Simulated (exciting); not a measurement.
# N K-edge absorption of Be3N2, all-electron BSE

Aim: the N K absorption edge of Be3N2 with the electron–hole interaction treated explicitly, and what each term of the kernel does.

Program: exciting sodium. Level of theory: X-ray absorption, core-level Bethe-Salpeter equation, exchange and statically screened direct term, Tamm-Dancoff, all-electron LAPW+lo LDA. Results are calculated unless marked as measured.

**1. Set-up**

The structure is trigonal, space group R3m (No. 160). Conventional cell: a = 2.840 Å, b = 2.840 Å, c = 14.599 Å, α = 90.00°, β = 90.00°, γ = 120.00°. Nearest to N lie 6 Be at 1.78 to 1.84 Å. Nearest to N lie 5 Be at 1.65 to 1.68 Å. Be has 4 N at 1.68 to 1.78 Å nearest. Nearest to Be lie 4 N at 1.66 to 1.84 Å. Nearest to Be lie 3 N at 1.65 Å. Farther neighbours and most contacts between anions are not listed.

Structure file:

```cif
data_structure
_symmetry_space_group_name_H-M 'P 1'
_symmetry_Int_Tables_number 1
_cell_length_a 5.1350
_cell_length_b 5.1350
_cell_length_c 5.1350
_cell_angle_alpha 32.103
_cell_angle_beta 32.103
_cell_angle_gamma 32.103
_cell_volume 33.98
loop_
_atom_site_label
_atom_site_type_symbol
_atom_site_fract_x
_atom_site_fract_y
_atom_site_fract_z
_atom_site_occupancy
N1 N 0.29157 0.29157 0.29157 1
N2 N 0.79584 0.79584 0.79584 1
Be3 Be 0.91119 0.91119 0.91119 1
Be4 Be 0.68231 0.68231 0.68231 1
Be5 Be 0.14100 0.14100 0.14100 1
```

Differences between curves are given as r.m.s. difference over r.m.s. height.

**2. The self-consistent potential**

The species files are the program's own, with muffin-tin radii set in the input.

Contents of input.xml:

```
<input>
  <title>Be3N2</title>
  <structure speciespath="." autormt="false" epslat="1.0e-5">
    <crystal>
      <basevect>2.6830427048 1.5490554279 9.1958148644</basevect>
      <basevect>-2.6830427048 1.5490554279 9.1958148644</basevect>
      <basevect>0.0000000000 -3.0981108557 9.1958148644</basevect>
    </crystal>
    <species speciesfile="N.xml" rmt="1.511">
      <atom coord="0.2915650900 0.2915650900 0.2915650900"/>
      <atom coord="0.7958373200 0.7958373200 0.7958373200"/>
    </species>
    <species speciesfile="Be.xml" rmt="1.511">
      <atom coord="0.9111932300 0.9111932300 0.9111932300"/>
      <atom coord="0.6823054400 0.6823054400 0.6823054400"/>
      <atom coord="0.1409989200 0.1409989200 0.1409989200"/>
    </species>
  </structure>
  <groundstate do="fromscratch" xctype="LDA_PW" ngridk="5 5 5" rgkmax="7" gmaxvr="14" nempty="8" swidth="0.001" maxscl="100" epsengy="1e-5"/>
</input>
```

Launch:

```
> OMP_NUM_THREADS=1 mpirun -n 2 exciting
```

Numbers of over 12 decimals in the logs are rounded to 6 here.

The log of the run:

```text
EXCITING SODIUM started
********************************************************************************
* Ground-state run starting from atomic densities                              *
********************************************************************************
+ Starting initialization                                                      +
[... lattice and species ...]
 Spin treatment                             :    spin-unpolarised
 Number of Bravais lattice symmetries       :      12
[...]
valence-band maximum at    1      0.0000  0.0000  0.0000
     conduction-band minimum at   23      0.6000  0.6000  0.2000
+ Self-consistent loop stopped                                                 +
 STATE.OUT is written
********************************************************************************
* Groundstate module stopped                                                   *
********************************************************************************
 Total time spent (seconds)                 :        64.11
| EXCITING SODIUM stopped                                                      =
[key lines of the parts left out:]
Total energy                               :      -152.80702386
Fermi energy                               :         0.29539997
```

The job ended after 66 s (2 MPI ranks of Arm Neoverse V1, shared host).

The mesh shows a gap of 3.29 eV. Core levels (Dirac, from the valence top):

| atom | level | energy (eV) |
| --- | --- | --- |
| N | 1s1/2 | -371.7 |
| Be | 1s1/2 | -97.1 |

**3. A richer basis for the empty states**

Each species file gets more local orbitals, built from u and its energy derivative at 0.15 Ha and u at 0.9 Ha.

input.xml is that of step 2.

Contents of SPECIES.xml, added lines:

```
<lo l="L">  <!-- L = 0, 1, 2 -->
  <wf matchingOrder="0" trialEnergy="0.1500" searchE="false"/>
  <wf matchingOrder="1" trialEnergy="0.1500" searchE="false"/>
  <wf matchingOrder="0" trialEnergy="0.9000" searchE="false"/>
</lo>
```

Launch:

```
> OMP_NUM_THREADS=1 mpirun -n 2 exciting
```

The log of the run:

```text
EXCITING SODIUM started
********************************************************************************
* Ground-state run starting from atomic densities                              *
********************************************************************************
+ Starting initialization                                                      +
[... lattice and species ...]
 Spin treatment                             :    spin-unpolarised
 Number of Bravais lattice symmetries       :      12
[...]
total charge in muffin-tins            :        22.54975802
     total charge                           :        26.00000000
+ Self-consistent loop stopped                                                 +
 STATE.OUT is written
********************************************************************************
* Groundstate module stopped                                                   *
********************************************************************************
 Total time spent (seconds)                 :       104.66
| EXCITING SODIUM stopped                                                      =
[key lines of the parts left out:]
Total energy                               :      -167.09557209
Fermi energy                               :        -0.04139948
```

Run time: 1.8 min. Hardware: 2 MPI ranks.

Against the first ground state the total energy moves by -77762 meV an atom and the gap by -3.29 eV. That is too much for a mere gain of freedom: a spurious state has entered, so the shipped basis is kept.

**4. Screening, kernels and BSE for N atom 2**

The absorber has 4 Be at 1.65 Å and 1 Be at 1.68 Å (trigonal bipyramidal, site symmetry 3m).

Changes to input.xml since step 3:

```diff
@@ -18,3 +18,20 @@
   </structure>
-  <groundstate do="fromscratch" xctype="LDA_PW" ngridk="5 5 5" rgkmax="7" gmaxvr="14" nempty="8" swidth="0.001" maxscl="100" epsengy="1e-5"/>
+  <groundstate do="skip" xctype="LDA_PW" ngridk="5 5 5" rgkmax="7" gmaxvr="14" nempty="8" swidth="0.001" maxscl="100" epsengy="1e-5"/>
+  <xs xstype="BSE" ngridk="4 4 4" ngridq="4 4 4" vkloff="0.097 0.273 0.493" rgkmax="7" nempty="19" gqmax="3" lmaxapwwf="5" lmaxemat="2" broad="0.01654" tevout="true">
+    <energywindow intv="13.291 14.908" points="439"/>
+    <screening screentype="full" nempty="35"/>
+    <BSE xas="true" xasspecies="1" xasatom="2" xasedge="K" bsetype="singlet" nstlxas="1 15"/>
+    <qpointset>
+      <qpoint>0 0 0</qpoint>
+    </qpointset>
+    <plan>
+      <doonly task="xsgeneigvec"/>
+      <doonly task="writepmatxs"/>
+      <doonly task="scrgeneigvec"/>
+      <doonly task="scrwritepmat"/>
+      <doonly task="screen"/>
+      <doonly task="scrcoulint"/>
+      <doonly task="exccoulint"/>
+    </plan>
+  </xs>
 </input>
```

Contents of input.xml for the last start (plan only):

```
  <plan>
    <doonly task="bse"/>
  </plan>
```

Launch:

```
> OMP_NUM_THREADS=1 mpirun -n 2 exciting
> OMP_NUM_THREADS=2 exciting
```

The log of the run:

```text
| EXCITING SODIUM started for task xsgeneigvec ( 301)                          =
One-shot GS runs for BSE calculations
One-shot GS runs for k+qmt/2 grids
Info(xsgeneigvec): Generating eigenvectors for Q-point      1
Info(xsgeneigvec): Generation of eigenvectors finished
| EXCITING SODIUM started for task writepmatxs ( 320)                          =
Info(writepmatxs): Momentum matrix elements finished
| EXCITING SODIUM started for task scrgeneigvec ( 401)                         =
One-shot GS runs for BSE calculations
One-shot GS runs for k+qmt/2 grids
[...]
Info(setup_bse_block): Setting up RR part of hamiltonian
Info(setup_bse_block): Singlet spin state
Info(bse): Diagonalizing RR Hamiltonian (TDA)
Info(bse): Invoking Lapack routine ZHEEVR
      1920 eigen solutions found in the interval:
         i1=       1 i2=    1920
Info(bse): Writing excition energies and oscillator strengths to text file.
Info(makespectrum_dist): Making spectrum using formula for coupling with time reversed AR basis.
Info(makespectrum_dist): Using formalism for vanishing momentum transfer.
Info(writederived): Writing quantities derived from the macroscopic dielectric function.
Info(bselauncher): Spectrum finished for iqmt=  1
Info(bselauncher): All done for BSE type singlet
```

It took 17 min on 2 MPI ranks.

Wall time by task: xsgeneigvec 8.8 s, writepmatxs 5.8 s, scrgeneigvec 8.9 s, scrwritepmat 3.3 s, screen 5.8 min, scrcoulint 7.6 min, exccoulint 3.2 min, bse 7.3 s.

The N K spectrum of N atom 2 (energy from the Kohn–Sham onset, core level to the lowest empty state found on the meshes used, 373.48 eV; the shifted mesh sets it, since it comes nearer the band minimum than the ground-state mesh; Im ε scaled to the maximum of the singlet run; cut below the end of the band set):

| E (eV) | isotropic | ε ⊥ c | ε ∥ c |
| --- | --- | --- | --- |
| -4.0 | 0.01 | 0.01 | 0.02 |
| -3.5 | 0.02 | 0.02 | 0.02 |
| -3.0 | 0.02 | 0.02 | 0.03 |
| -2.5 | 0.02 | 0.02 | 0.03 |
| -2.0 | 0.03 | 0.03 | 0.04 |
| -1.5 | 0.04 | 0.04 | 0.06 |
| -1.0 | 0.06 | 0.05 | 0.09 |
| -0.5 | 0.11 | 0.08 | 0.15 |
| 0.0 | 0.19 | 0.14 | 0.28 |
| 0.5 | 0.32 | 0.22 | 0.50 |
| 1.0 | 0.39 | 0.29 | 0.59 |
| 1.5 | 0.48 | 0.35 | 0.75 |
| 2.0 | 0.50 | 0.39 | 0.72 |
| 2.5 | 0.59 | 0.53 | 0.71 |
| 3.0 | 0.60 | 0.63 | 0.56 |
| 3.5 | 0.49 | 0.49 | 0.49 |
| 4.0 | 0.46 | 0.46 | 0.46 |
| 4.5 | 0.49 | 0.50 | 0.47 |
| 5.0 | 0.71 | 0.73 | 0.65 |
| 5.5 | 0.79 | 0.80 | 0.77 |
| 6.0 | 0.71 | 0.74 | 0.67 |
| 6.5 | 0.63 | 0.69 | 0.50 |
| 7.0 | 0.53 | 0.59 | 0.40 |
| 7.5 | 0.53 | 0.60 | 0.40 |
| 8.0 | 0.56 | 0.64 | 0.41 |
| 8.5 | 0.61 | 0.68 | 0.47 |
| 9.0 | 0.63 | 0.63 | 0.61 |
| 9.5 | 0.59 | 0.55 | 0.66 |
| 10.0 | 0.53 | 0.47 | 0.64 |
| 10.5 | 0.45 | 0.40 | 0.55 |
| 11.0 | 0.38 | 0.36 | 0.42 |
| 11.5 | 0.33 | 0.34 | 0.31 |
| 12.0 | 0.30 | 0.31 | 0.27 |
| 12.5 | 0.33 | 0.35 | 0.29 |
| 13.0 | 0.31 | 0.29 | 0.36 |
| 13.5 | 0.31 | 0.28 | 0.37 |
| 14.0 | 0.28 | 0.29 | 0.26 |
| 14.5 | 0.27 | 0.30 | 0.20 |
| 15.0 | 0.22 | 0.25 | 0.15 |
| 15.5 | 0.16 | 0.18 | 0.13 |
| 16.0 | 0.10 | 0.10 | 0.11 |

Maxima (height): 2.8 eV (0.63), 5.3 eV (0.81), 8.7 eV (0.64) and 12.5 eV (0.33).

The Hamiltonian has 1920 rows. The lowest groups of eigenvalues and the brightest ones, on the scale above. Core spinors bring spin-forbidden partners, so dark means forbidden by spin or by symmetry, and the shifted mesh splits states that symmetry would keep together:

| energy (eV) | states within 10 meV | relative strength |
| --- | --- | --- |
| -0.615 | 2 | 0.079 |
| -0.476 | 2 | 0.066 |
| -0.431 | 2 | 0.096 |
| -0.077 | 2 | 0.14 |
| 0.115 | 2 | 0.18 |
| 0.281 | 2 | 0.30 |
| 0.375 | 2 | 0.71 |
| 2.547 | 2 | 0.80 |
| 2.946 | 2 | 0.73 |
| 2.982 | 2 | 0.80 |
| 5.023 | 2 | 1.00 |
| 5.289 | 4 | 0.84 |
| 8.672 | 2 | 0.72 |

**5. Screening, kernels and BSE for N atom 1**

The absorber has 3 Be at 1.78 Å, 3 Be at 1.84 Å and 1 Be at 2.20 Å (7-fold, site symmetry 3m). The screening of the first site is kept.

Changes to input.xml since step 4:

```diff
@@ -20,5 +20,5 @@
   <xs xstype="BSE" ngridk="4 4 4" ngridq="4 4 4" vkloff="0.097 0.273 0.493" rgkmax="7" nempty="19" gqmax="3" lmaxapwwf="5" lmaxemat="2" broad="0.01654" tevout="true">
-    <energywindow intv="13.291 14.908" points="439"/>
+    <energywindow intv="13.339 14.956" points="439"/>
     <screening screentype="full" nempty="35"/>
-    <BSE xas="true" xasspecies="1" xasatom="2" xasedge="K" bsetype="singlet" nstlxas="1 15"/>
+    <BSE xas="true" xasspecies="1" xasatom="1" xasedge="K" bsetype="singlet" nstlxas="1 15"/>
     <qpointset>
@@ -27,7 +27,3 @@
     <plan>
-      <doonly task="xsgeneigvec"/>
       <doonly task="writepmatxs"/>
-      <doonly task="scrgeneigvec"/>
-      <doonly task="scrwritepmat"/>
-      <doonly task="screen"/>
       <doonly task="scrcoulint"/>
```

Contents of input.xml for the last start (plan only):

```
  <plan>
    <doonly task="bse"/>
  </plan>
```

The log of the run:

```text
| EXCITING SODIUM started for task writepmatxs ( 320)                          =
Info(writepmatxs): Momentum matrix elements finished
| EXCITING SODIUM started for task scrcoulint ( 440)                           =
Info(scrcoulintlauncher): Setting up screened Coulomb interaction matrix W.
Info(scrcoulintlauncher): Using momentum transfer vectors from list :   1 to  1
Info(scrcoulintlauncher): Calculating screened Coulomb interaction matrix W
Info(scrcoulintlauncher): Momentum transfer list index: iqmt=  1
[...]
Info(setup_bse_block): Setting up RR part of hamiltonian
Info(setup_bse_block): Singlet spin state
Info(bse): Diagonalizing RR Hamiltonian (TDA)
Info(bse): Invoking Lapack routine ZHEEVR
      1920 eigen solutions found in the interval:
         i1=       1 i2=    1920
Info(bse): Writing excition energies and oscillator strengths to text file.
Info(makespectrum_dist): Making spectrum using formula for coupling with time reversed AR basis.
Info(makespectrum_dist): Using formalism for vanishing momentum transfer.
Info(writederived): Writing quantities derived from the macroscopic dielectric function.
Info(bselauncher): Spectrum finished for iqmt=  1
Info(bselauncher): All done for BSE type singlet
```

Run time: 11 min. Hardware: 2 MPI ranks.

The N K spectrum of N atom 1 (energy from the Kohn–Sham onset, core level to the lowest empty state found on the meshes used, 374.78 eV; the shifted mesh sets it, since it comes nearer the band minimum than the ground-state mesh; Im ε scaled to the maximum of the singlet run; cut below the end of the band set):

| E (eV) | isotropic | ε ⊥ c | ε ∥ c |
| --- | --- | --- | --- |
| -4.0 | 0.02 | 0.02 | 0.02 |
| -3.5 | 0.02 | 0.02 | 0.03 |
| -3.0 | 0.03 | 0.03 | 0.03 |
| -2.5 | 0.04 | 0.03 | 0.04 |
| -2.0 | 0.05 | 0.04 | 0.06 |
| -1.5 | 0.07 | 0.06 | 0.08 |
| -1.0 | 0.10 | 0.09 | 0.13 |
| -0.5 | 0.18 | 0.15 | 0.23 |
| 0.0 | 0.32 | 0.26 | 0.43 |
| 0.5 | 0.54 | 0.45 | 0.72 |
| 1.0 | 0.70 | 0.53 | 1.03 |
| 1.5 | 0.76 | 0.62 | 1.05 |
| 2.0 | 0.77 | 0.70 | 0.93 |
| 2.5 | 0.96 | 0.96 | 0.96 |
| 3.0 | 0.93 | 0.95 | 0.88 |
| 3.5 | 0.68 | 0.69 | 0.67 |
| 4.0 | 0.60 | 0.62 | 0.56 |
| 4.5 | 0.67 | 0.74 | 0.54 |
| 5.0 | 0.87 | 1.00 | 0.60 |
| 5.5 | 0.86 | 1.00 | 0.60 |
| 6.0 | 0.80 | 0.86 | 0.69 |
| 6.5 | 0.76 | 0.79 | 0.70 |
| 7.0 | 0.74 | 0.78 | 0.66 |
| 7.5 | 0.73 | 0.82 | 0.54 |
| 8.0 | 0.65 | 0.77 | 0.42 |
| 8.5 | 0.59 | 0.72 | 0.33 |
| 9.0 | 0.50 | 0.60 | 0.31 |
| 9.5 | 0.44 | 0.50 | 0.31 |
| 10.0 | 0.38 | 0.41 | 0.31 |
| 10.5 | 0.32 | 0.34 | 0.28 |
| 11.0 | 0.26 | 0.26 | 0.24 |
| 11.5 | 0.19 | 0.19 | 0.20 |
| 12.0 | 0.15 | 0.14 | 0.17 |
| 12.5 | 0.14 | 0.12 | 0.17 |
| 13.0 | 0.14 | 0.13 | 0.18 |
| 13.5 | 0.14 | 0.12 | 0.19 |
| 14.0 | 0.13 | 0.10 | 0.18 |
| 14.5 | 0.11 | 0.08 | 0.16 |
| 15.0 | 0.09 | 0.07 | 0.13 |
| 15.5 | 0.07 | 0.06 | 0.09 |
| 16.0 | 0.05 | 0.05 | 0.06 |

Maxima (height): 2.7 eV (1.00) and 5.2 eV (0.89).

The Hamiltonian has 1920 rows. The lowest groups of eigenvalues and the brightest ones, on the scale above. Core spinors bring spin-forbidden partners, so dark means forbidden by spin or by symmetry, and the shifted mesh splits states that symmetry would keep together:

| energy (eV) | states within 10 meV | relative strength |
| --- | --- | --- |
| -0.685 | 2 | 0.053 |
| -0.526 | 2 | 0.12 |
| -0.445 | 2 | 0.052 |
| -0.083 | 2 | 0.16 |
| 0.089 | 2 | 0.22 |
| 0.236 | 2 | 0.054 |
| 0.933 | 1 | 0.76 |
| 1.528 | 1 | 0.57 |
| 2.321 | 1 | 0.75 |
| 2.581 | 1 | 0.86 |
| 2.903 | 2 | 0.74 |
| 2.918 | 1 | 1.00 |
| 4.806 | 2 | 0.54 |

**6. Independent particles**

Changes to input.xml since step 5:

```diff
@@ -22,3 +22,3 @@
     <screening screentype="full" nempty="35"/>
-    <BSE xas="true" xasspecies="1" xasatom="1" xasedge="K" bsetype="singlet" nstlxas="1 15"/>
+    <BSE xas="true" xasspecies="1" xasatom="1" xasedge="K" bsetype="IP" nstlxas="1 15"/>
     <qpointset>
@@ -27,5 +27,3 @@
     <plan>
-      <doonly task="writepmatxs"/>
-      <doonly task="scrcoulint"/>
-      <doonly task="exccoulint"/>
+      <doonly task="bse"/>
     </plan>
```

Launch:

```
> OMP_NUM_THREADS=2 exciting
```

The log of the run:

```text
| EXCITING SODIUM started for task bse ( 445)                                  =
Info(bselauncher): Init time:    0.402522
Info(bselauncher): Setting up and diagonalizing BSE Hamiltonian.
Info(bselauncher): Using momentum transfer vectors from list :   1 to  1
Info(bselauncher): Distributing qmt-points over   1 processes.
Info(bselauncher): BSE type: IP
Info(bselauncher): Momentum transfer list index: iqmt=  1
Info(bselauncher): Momentum transfer: vqmtl=   0.000   0.000   0.000
Info(bse): Inspecting occupations...
Info(setranges_modxs): Number of non-reduced k-points:       64
[...]
highest unoccupied state:  23
  Opening gap with a scissor of:      0.000/H      0.000/eV
Info(select_transitions): Number of participating transitions:    1920
Info(bse): Selecting transitions...
Info(bse):bsegap (eV):   374.784366
Info(bse): IP requested, nothing much to do
Info(bse): Writing excition energies and oscillator strengths to text file.
Info(makespectrum_dist): Making spectrum using formula for coupling with time reversed AR basis.
Info(makespectrum_dist): Using formalism for vanishing momentum transfer.
Info(writederived): Writing quantities derived from the macroscopic dielectric function.
Info(bselauncher): Spectrum finished for iqmt=  1
Info(bselauncher): All done for BSE type IP
```

Elapsed: 1.5 s, on 2 threads.

Maxima (height): 4.4 eV (0.46), 8.8 eV (0.77) and 11.4 eV (1.08). The spectrum differs from the singlet run by 80 % r.m.s. Moving the earlier curve by +4.8 eV leaves 33 %. The highest maximum lies at 11.4 eV (1.08), against 2.7 eV (1.00).

**7. Exchange alone**

Changes to input.xml since step 6:

```diff
@@ -22,3 +22,3 @@
     <screening screentype="full" nempty="35"/>
-    <BSE xas="true" xasspecies="1" xasatom="1" xasedge="K" bsetype="IP" nstlxas="1 15"/>
+    <BSE xas="true" xasspecies="1" xasatom="1" xasedge="K" bsetype="RPA" nstlxas="1 15"/>
     <qpointset>
```

Launch:

```
> OMP_NUM_THREADS=2 exciting
```

The log of the run:

```text
| EXCITING SODIUM started for task bse ( 445)                                  =
Info(bselauncher): Init time:    0.398724
Info(bselauncher): Setting up and diagonalizing BSE Hamiltonian.
Info(bselauncher): Using momentum transfer vectors from list :   1 to  1
Info(bselauncher): Distributing qmt-points over   1 processes.
Info(bselauncher): BSE type: RPA
Info(bselauncher): Momentum transfer list index: iqmt=  1
Info(bselauncher): Momentum transfer: vqmtl=   0.000   0.000   0.000
Info(bse): Inspecting occupations...
Info(setranges_modxs): Number of non-reduced k-points:       64
[...]
Info(setup_bse_block): Setting up RR part of hamiltonian
Info(setup_bse_block): Using RPA approximation
Info(bse): Diagonalizing RR Hamiltonian (TDA)
Info(bse): Invoking Lapack routine ZHEEVR
      1920 eigen solutions found in the interval:
         i1=       1 i2=    1920
Info(bse): Writing excition energies and oscillator strengths to text file.
Info(makespectrum_dist): Making spectrum using formula for coupling with time reversed AR basis.
Info(makespectrum_dist): Using formalism for vanishing momentum transfer.
Info(writederived): Writing quantities derived from the macroscopic dielectric function.
Info(bselauncher): Spectrum finished for iqmt=  1
Info(bselauncher): All done for BSE type RPA
```

Wall time 9 s (2 threads).

Maxima (height): 4.5 eV (0.43), 8.8 eV (0.74) and 11.6 eV (1.12). The spectrum differs from the independent-particle run by 7 % r.m.s. The highest maximum lies at 11.6 eV (1.12), against 11.4 eV (1.08).

[end of part 1 of 2]

[Banner, clock and machine lines of the logs are left out without a mark of their own.]

[Logs are printed without paths, hosts, clocks, repeated set-up lines and the standing remarks that a program may print on its own settings, such as how far it seeks lower states.]

[Hosts, paths, dates, database ids (printed as entryN), source tags and the programs' standing remarks are cut or masked in the printed files.]
